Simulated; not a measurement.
Records of electronic-structure calculations.

**Li chain started as a zigzag under tension and compression**

The cell holds 2 atoms: 2 Li. Cell: a = 9.000 Å, b = 7.500 Å, c = 4.208 Å, α = 90.0°, β = 90.0°, γ = 90.0°. Vacuum lies along a and b. The structure's axis is c.

```xyz
2
Lattice="9.0000 0.0000 0.0000 0.0000 7.5000 0.0000 0.0000 0.0000 4.2078" Properties=species:S:1:pos:R:3
Li    3.4712    3.7500    0.0000
Li    5.5288    3.7500    2.1039
```

```
method                           : DFT PBE, plane waves, PAW; relaxation at a fixed period (and 3 further levels or steps)
program                          : unnamed code
settings of one run              : stretch 1.3, cutoff 420 eV, 1×1×20 k-mesh, Fermi-Dirac occupations, smearing width 0.05 eV, collinear spin, starting moments 0.5 0.5 μB
cost                             : 20 runs, 17 min in all on 4 threads of Arm Neoverse N1, shared host (the runs of this entry)
notes                            : Values taken over the cell’s volume include its vacuum. The program’s warnings: seeded moment not kept. No search over magnetic orders was made; another may lie lower.
relaxed cell length              : 3.237 Å
conductance at period × 0.88     : 1.50 G₀
conductance at period × 1.0      : 1.50 G₀
conductance at period × 1.13     : 1.27 G₀
conductance at period × 1.3      : 1.00 G₀
absolute moment at period × 0.88 : 0.545 μB
absolute moment at period × 1.0  : 0.404 μB
absolute moment at period × 1.3  : 0 μB
```

The conductance goes from 1.50 G₀ at the shortest period to 1.00 G₀ at the longest, while the magnetic state changes too. At the relaxed period it forms two rows 2.42 Å apart, with 2.91 Å between atoms of unlike rows and 3.24 Å along a row: a strip of triangles.

[Logs are printed without paths, hosts, clocks, repeated set-up lines and the standing remarks that a program may print on its own settings, such as how far it seeks lower states.]

[Hosts, paths, dates, database ids (printed as entryN), source tags and the programs' standing remarks are cut or masked in the printed files.]
